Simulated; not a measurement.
**GaS (GaSe type monolayer): band gap by G0W0 on PBE**

Aim: the quasiparticle gap of GaS (GaSe type monolayer), starting from PBE.

Main program and level: unnamed code; PBE, then G0W0 on it, plane waves, PAW.

Report form: the programs' logs are mostly left out.

**1. Set-up**

The cell holds 4 atoms: 2 Ga and 2 S. Cell: a = 3.592 Å, b = 3.592 Å, c = 32.500 Å, α = 90.0°, β = 90.0°, γ = 120.0°. Vacuum lies along c.

As a file:

```cif
data_structure
_symmetry_space_group_name_H-M 'P 1'
_symmetry_Int_Tables_number 1
_cell_length_a 3.5921
_cell_length_b 3.5921
_cell_length_c 32.5000
_cell_angle_alpha 90.000
_cell_angle_beta 90.000
_cell_angle_gamma 120.000
_cell_volume 363.17
loop_
_atom_site_label
_atom_site_type_symbol
_atom_site_fract_x
_atom_site_fract_y
_atom_site_fract_z
_atom_site_occupancy
Ga1 Ga 0.33333 0.66667 0.53770 1
Ga2 Ga 0.33333 0.66667 0.46230 1
S3 S 0.66667 0.33333 0.57133 1
S4 S 0.66667 0.33333 0.42867 1
```

The structure was relaxed with PBE-D3(BJ). The runs that relaxed it are not among those shown. The Coulomb interaction is cut off across the vacuum.

**2. Bands along the symmetry lines**

Levels along a band path and on the mesh show where this functional puts the band edges.

This step: DFT, PBE, plane waves, PAW; PAW set soft_1.

input.yaml

```yaml
crystal:
  lattice:
    - [3.5920974982, 0.0, 0.0]
    - [-1.7960487491, 3.1108476863, 0.0]
    - [0.0, 0.0, 32.5]
  atoms:
    - { symbol: Ga, position: [0.3333333333, 0.6666666667, 0.5377027819] }
    - { symbol: Ga, position: [0.3333333333, 0.6666666667, 0.4622972181] }
    - { symbol: S, position: [0.6666666667, 0.3333333333, 0.571334779] }
    - { symbol: S, position: [0.6666666667, 0.3333333333, 0.428665221] }
  periodic: [true, true, false]
kpoints:
  mp_grid: { grid: [6, 6, 1] }
  band_path:
    path:
      - [0, 0, 0]
      - [0.5, 0, 0]
      - [0.3333333333333, 0.3333333333333, 0]
      - [0, 0, 0]
    npoints: 10
hamiltonian:
  xc: pbe
  pseudopotentials: { kind: paw, paw: { folder: soft_1 } }
scf:
  occupations: { method: fermi_dirac, width: 0.02 }
  n_extra_bands: 5
output:
  eigenvalues: true
  write_density: true
  write_potential: true
  elf: true
  volumetric_format: npy
```

Command:

```bash
$ dft run input.yaml --threads 3 --pin off --max-ram 92160MiB --backend cuda --events-out ev --progress --plain --runs-dir out --devices 1 --max-vram 13GiB
```

The job ended after 6.7 s (1 × NVIDIA H100 80GB HBM3 (shared by 6 runs) with 3 threads of AMD EPYC 7R13 (Zen 3), shared host; peak memory 1 GiB; 9.3 s of CPU time).

Numbers from this step:

```
filled bands                    : 19
gap                             : 2.538 eV
valence top at                  : k = (0.100, 0.100, 0.000)
conduction bottom at            : M
least direct gap                : 2.712 eV
cell height                     : 32.5 Å
thickness between outer atoms   : 4.637 Å
ionisation potential (top face) : 6.264 eV
electron affinity (top face)    : 3.726 eV
```

Over mesh and path the gap is 2.538 eV, from k = (0.100, 0.100, 0.000) to k = (0.500, 0.000, 0.000). The least direct gap found is 2.712 eV, at k = Γ. On the 6×6×1 mesh alone the same run gives 2.544 eV, so that mesh misses an edge of PBE: 2.544 − 2.538 = +0.006 eV. The program's warnings for this run: xc potential rough in thin density.

Electronic bands along the path, in eV, zero at the top of the highest nominally filled band:

| point | band 16 | band 17 | band 18 | band 19 | band 20 | band 21 | band 22 | band 23 |
| --- | --- | --- | --- | --- | --- | --- | --- | --- |
| Γ | -0.81 | -0.72 | -0.72 | -0.11 | 2.60 | 3.67 | 5.39 | 5.39 |
| halfway | -2.28 | -1.54 | -1.37 | -0.10 | 3.22 | 3.56 | 5.58 | 5.58 |
| M | -2.11 | -1.89 | -1.82 | -1.20 | 2.54 | 2.79 | 4.64 | 4.86 |
| halfway | -2.93 | -2.46 | -1.66 | -1.19 | 2.99 | 3.51 | 5.10 | 5.50 |
| K | -3.72 | -2.18 | -1.55 | -1.35 | 2.75 | 3.89 | 4.99 | 5.80 |
| halfway | -2.23 | -2.17 | -1.96 | -0.16 | 3.75 | 4.00 | 5.00 | 6.05 |
| Γ | -0.81 | -0.72 | -0.72 | -0.11 | 2.60 | 3.67 | 5.39 | 5.39 |

Valence density in the ca plane at fractional y = 0.333, with atoms of S within 0.2 Å of it. It is the smooth field of the valence electrons, not physical close to the nuclei.

Values in units of 1e-1 e/Å³, 5 rows by 16 columns, each cell a mean:
```
0.0 0.0 0.0 0.0 0.0 0.1 1.8 7.9 5.0 0.8 0.8 5.0 7.9 1.8 0.1 0.0
0.0 0.0 0.0 0.0 0.0 0.1 3.7 7.7 7.0 0.7 0.7 7.0 7.7 3.7 0.1 0.0
0.0 0.0 0.0 0.0 0.0 0.1 1.9 8.2 5.2 0.8 0.8 5.2 8.2 1.9 0.1 0.0
0.0 0.0 0.0 0.0 0.0 0.0 0.3 1.8 2.4 1.3 1.3 2.4 1.8 0.3 0.0 0.0
0.0 0.0 0.0 0.0 0.0 0.0 0.3 1.6 2.3 1.4 1.4 2.3 1.6 0.3 0.0 0.0
```
Columns run along c (16.0 Å, from fractional 0.20 to 0.69 of the cell), rows up along a (3.6 Å). Atoms in or near the plane, at fractional coordinates: S at (0.57, 0.67), S at (0.43, 0.67).

ELF in the ca plane at fractional y = 0.333, with atoms of S within 0.2 Å of it. It is the smooth field of the valence electrons, not physical close to the nuclei.

Ten even steps from '0' (0.00) to '9' (0.93), each cell a mean:
```
00000000000000014688888642111246888886410000
00000000000000146899658852000258856998641000
00000000000000257998105752000257501899752000
00000000000000247999326852000258623999742000
00000000000000135899888742101247888998531000
00000000000000002467777532222235777764200000
00000000000000000011233223454322332110000000
00000000000000000000112223454322211000000000
00000000000000000234554322343223455432000000
```
Columns run along c (16.0 Å, from fractional 0.20 to 0.69 of the cell), rows up along a (3.6 Å). Atoms in or near the plane, at fractional coordinates: S at (0.57, 0.67), S at (0.43, 0.67).

**3. One-shot GW**

G0W0 replaces the xc potential by a self-energy built once from the orbitals of the start. Levels are corrected in the window of bands that the input names, at points of the mesh.

This step: G0W0 on PBE, plane waves, PAW; PAW set soft_1.

input.yaml, the sections that differ from step 2:

```yaml
kpoints:
  mp_grid: { grid: [6, 6, 1] }
scf:
  occupations: { method: fixed }
  convergence: { dr2_threshold: 1.0e-10 }
gw:
  n_empty_bands: 482
  ecut_chi: 70.0
  qp_bands: [v2, c2]
  qp_kpoints: band_edges
  screening: { model: contour_deformation }
# crystal, hamiltonian: as in step 2
# output: removed
```

Elapsed: 43 s, on 1 × NVIDIA H100 80GB HBM3 (shared by 6 runs) with 3 threads; peak memory 1.9 GiB.

This step gave:

```yaml
bands_summed: 501
plane_waves_in_the_screening_matrix: 519
q_points_in_the_mesh: 36
g0w0_gap_over_the_corrected_points: 3.854 eV
k_of_the_valence_top: 0, 0.1667, 0
k_of_the_conduction_bottom: 0, -0.5, 0
starting_gap_on_the_mesh: 2.544 eV
z_at_the_valence_top: 0.7612
z_at_the_conduction_bottom: 0.7873
least_direct_g0w0_gap_over_the_corrected_points: 4.372 eV
```

Over all 7 irreducible mesh points the G0W0 gap is 3.854 eV, from k = (0.000, 0.167, 0.000) to k = (0.000, -0.500, 0.000). The PBE gap of this run on the mesh is 2.544 eV. The two states that bound the G0W0 gap lie that far apart at the start, so the correction of the gap is 3.854 − 2.544 = +1.310 eV.

Labels follow the order of the start: v1 is the top filled band, c1 the lowest empty one; levels that stay degenerate share a row, the window can cut a multiplet, doubted levels are not marked in this list, bands outside the window were not corrected, and the list may be a part of the corrected levels. Levels before and after the correction, in eV, zero at the valence-band top of each column:

|  | conduction bottom | valence top |
| --- | --- | --- |
| Kohn-Sham | 2.54 | 0.00 |
| G0W0 | 3.85 | 0.00 |

|  | level | occupation | energy (eV) |
| --- | --- | --- | --- |
| Kohn-Sham | (0 0.167 0) v2 | 2 | -1.062 |
| Kohn-Sham | (0 0.167 0) v1 | 2 | 0.000 |
| Kohn-Sham | (0 0.167 0) c1 | 0 | 3.553 |
| Kohn-Sham | (0 0.167 0) c2 | 0 | 3.917 |
| Kohn-Sham | (0 -0.5 0) v2 | 2 | -1.815 |
| Kohn-Sham | (0 -0.5 0) v1 | 2 | -1.193 |
| Kohn-Sham | (0 -0.5 0) c1 | 0 | 2.544 |
| Kohn-Sham | (0 -0.5 0) c2 | 0 | 2.796 |
| G0W0 | (0 0.167 0) v2 | 2 | -1.009 |
| G0W0 | (0 0.167 0) v1 | 2 | 0.000 |
| G0W0 | (0 0.167 0) c1 | 0 | 5.295 |
| G0W0 | (0 0.167 0) c2 | 0 | 5.446 |
| G0W0 | (0 -0.5 0) v2 | 2 | -1.842 |
| G0W0 | (0 -0.5 0) v1 | 2 | -1.259 |
| G0W0 | (0 -0.5 0) c1 | 0 | 3.854 |
| G0W0 | (0 -0.5 0) c2 | 0 | 4.474 |

The parts of the quasiparticle energy for the two states that bound the G0W0 gap, in eV on the run's own scale (QP = start + Σx + Σc − Vxc, with Σc at the quasiparticle energy):

| edge | k | band | start | Σx | Σc | Vxc | Z | QP |
| --- | --- | --- | --- | --- | --- | --- | --- | --- |
| valence top | (0.000, 0.167, 0.000) | 19 | −6.270 | −16.626 | 1.550 | −14.309 | 0.761 | −7.036 |
| conduction bottom | (0.000, -0.500, 0.000) | 20 | −3.726 | −8.293 | −3.215 | −12.051 | 0.787 | −3.183 |

**4. Spin-orbit coupling**

This run has two-component orbitals with spin-orbit coupling.

This step: DFT, PBE with spin-orbit coupling, plane waves, PAW; PAW set soft_1.

input.yaml

```yaml
crystal:
  lattice:
    - [3.5920974982, 0.0, 0.0]
    - [-1.7960487491, 3.1108476863, 0.0]
    - [0.0, 0.0, 32.5]
  atoms:
    - { symbol: Ga, position: [0.3333333333, 0.6666666667, 0.5377027819] }
    - { symbol: Ga, position: [0.3333333333, 0.6666666667, 0.4622972181] }
    - { symbol: S, position: [0.6666666667, 0.3333333333, 0.571334779] }
    - { symbol: S, position: [0.6666666667, 0.3333333333, 0.428665221] }
  periodic: [true, true, false]
kpoints:
  mp_grid: { grid: [6, 6, 1] }
  band_path:
    path:
      - [0.0, 0.0, 0.0]
      - [0.5, 0.0, 0.0]
      - [0.3333333333, 0.3333333333, 0.0]
      - [0.1, 0.1, 0.0]
    npoints: 1
hamiltonian:
  xc: pbe
  pseudopotentials: { kind: paw_fr, paw: { folder: soft_1 } }
scf:
  occupations: { method: fixed }
  n_extra_bands: 10
magnetization:
  noncollinear: true
  spin_orbit: true
output:
  eigenvalues: true
  write_density: true
  write_potential: true
  elf: true
  volumetric_format: npy
```

It took 9.5 s on 1 × NVIDIA H100 80GB HBM3 (shared by 6 runs) with 3 threads; peak memory 1.1 GiB; 9.2 s of CPU time.

Numbers from this step:

* gap: 2.536 eV
* valence top at: k = (0.100, 0.100, 0.000)
* conduction bottom at: M
* least direct gap: 2.709 eV
* cell height: 32.5 Å
* thickness between outer atoms: 4.637 Å
* ionisation potential (top face): 6.261 eV
* electron affinity (top face): 3.725 eV

Over mesh and listed points the gap is 2.536 eV, from k = (0.100, 0.100, 0.000) to k = (0.500, 0.000, 0.000). The least direct gap found is 2.709 eV, at k = Γ. On the 6×6×1 mesh alone the same run gives 2.543 eV, so that mesh misses an edge of PBE+SOC: 2.543 − 2.536 = +0.007 eV. PBE+SOC against PBE: 2.536 − 2.538 = −0.002 eV, with the same mesh, set of files (read in its fully relativistic form for the spin-orbit run) and cutoff, and both edges at the same k points. The spin-orbit run sees mesh and listed points alone, so its gap is an upper bound: the coupling can move an edge off these points, the more so as this crystal has no centre of inversion, and the change over the zone, its sign included where it is small, is not known. The program's warnings for this run: xc potential rough in thin density.

**5. The runs together**

Each gap is the least one over the points named; times are wall times on shared hosts, not benchmarks. A G0W0 time includes the run's own self-consistent start. Runs with listed points see these and the mesh alone, so an edge that moves elsewhere is missed. Rows marked * are further runs, not shown as steps, whose inputs differ from the G0W0 step on the same start in the columns given; solver thresholds can differ too. Symmetry makes (0.500, 0.000, 0.000) and (0.000, -0.500, 0.000) one point.

| level | mesh | files, cutoff | bands summed, screening | points | gap (eV) | valence top | conduction bottom | least direct gap (eV) | time |
| --- | --- | --- | --- | --- | --- | --- | --- | --- | --- |
| PBE | 6×6×1 | soft_1 PAW, 420 eV | - | mesh and path | 2.538 | (0.100, 0.100, 0.000) | (0.500, 0.000, 0.000) | 2.712 | 6.7 s |
| PBE+SOC | 6×6×1 | soft_1 PAW, 420 eV | - | mesh and listed points | 2.536 | (0.100, 0.100, 0.000) | (0.500, 0.000, 0.000) | 2.709 | 9.5 s |
| G0W0@PBE* | 6×6×1 | soft_1 PAW, 420 eV | 212, 38 eV | all 7 irreducible mesh points | 3.744 | (0.000, 0.167, 0.000) | (0.000, -0.500, 0.000) | 4.370 | 29 s |
| G0W0@PBE | 6×6×1 | soft_1 PAW, 420 eV | 501, 70 eV | all 7 irreducible mesh points | 3.854 | (0.000, 0.167, 0.000) | (0.000, -0.500, 0.000) | 4.372 | 43 s |

**6. What came out**

```json
{
  "PBE gap over mesh and path": "2.538 eV, from k = (0.100, 0.100, 0.000) to k = (0.500, 0.000, 0.000)",
  "G0W0@PBE gap over all 7 irreducible mesh points": "3.854 eV, from k = (0.000, 0.167, 0.000) to k = (0.000, -0.500, 0.000)",
  "PBE+SOC gap over mesh and listed points": "2.536 eV",
  "GW settings": "6×6×1 mesh, 482 empty bands, screening to 70 eV, PAW set soft_1 files",
  "known limits": "finite bands, screening cutoff and k mesh; no spin-orbit coupling in G0W0; d shells not analysed; screening cutoff under 40 eV in some runs"
}
```

What this shows: Over all 7 irreducible mesh points the G0W0 gap is 3.854 eV, from k = (0.000, 0.167, 0.000) to k = (0.000, -0.500, 0.000). The PBE gap of this run on the mesh is 2.544 eV. The two states that bound the G0W0 gap lie that far apart at the start, so the correction of the gap is 3.854 − 2.544 = +1.310 eV. The valence state moves by −7.036 − (−6.270) = −0.766 eV and the conduction state by −3.183 − (−3.726) = +0.543 eV, on the run's own scale; with 212 bands the edge states move by −0.492 and +0.709 eV, so the split between the edges depends on the bands and cutoff. Over mesh and path, PBE puts the valence top at k = (0.100, 0.100, 0.000), where no G0W0 correction was computed. The G0W0 gap over the whole zone is therefore not known from this run; at its settings it can only be equal to or under the 3.854 eV found, and no correction is carried over from another point. For the start itself the gap is 2.538 eV over mesh and path and 2.544 eV on the mesh of the G0W0 run. From 212 bands and 38 eV to 501 bands and 70 eV the gap moves by 3.854 − 3.744 = +0.110 eV; bands and screening cutoff rise together, so their parts are not told apart. Two runs can't test a law of convergence, so the limit is not known. PBE+SOC against PBE: 2.536 − 2.538 = −0.002 eV, with the same mesh, set of files (read in its fully relativistic form for the spin-orbit run) and cutoff, and both edges at the same k points. The spin-orbit run sees mesh and listed points alone, so its gap is an upper bound: the coupling can move an edge off these points, the more so as this crystal has no centre of inversion, and the change over the zone, its sign included where it is small, is not known. What spin-orbit coupling does to the G0W0 levels was not computed, so no sum with the G0W0 gap is formed. The G0W0 runs are scalar-relativistic. One-shot GW is known to converge slowly in bands for compounds with shallow d shells. The cell holds Ga; the filling of the d shell and its place against the gap were not analysed here. No pair of G0W0 runs that differ in the mesh alone is shown (6×6×1 is a supercell whose nearest images lie 22 Å apart), so the error from the mesh is not known here. G0W0 is shown with one set of atomic data (soft_1 PAW), so the error from the files is not known here. A screening cutoff under 40 eV is crude: G0W0@PBE with 212 bands at 38 eV.

[Paths, hosts, dates, memory and timing lines, banners, echoed tables and standing remarks are left out of the program output.]

[Logs are printed without paths, hosts, clocks, repeated set-up lines and the standing remarks that a program may print on its own settings, such as how far it seeks lower states.]

[Runs of the session that timed out or met a known fault of the program may be left out.]

[Cells called generated may have been cut or substituted from an entry of the Crystallography Open Database or the Materials Project.]

[Hosts, paths, dates, database ids (printed as entryN), source tags and the programs' standing remarks are cut or masked in the printed files.]
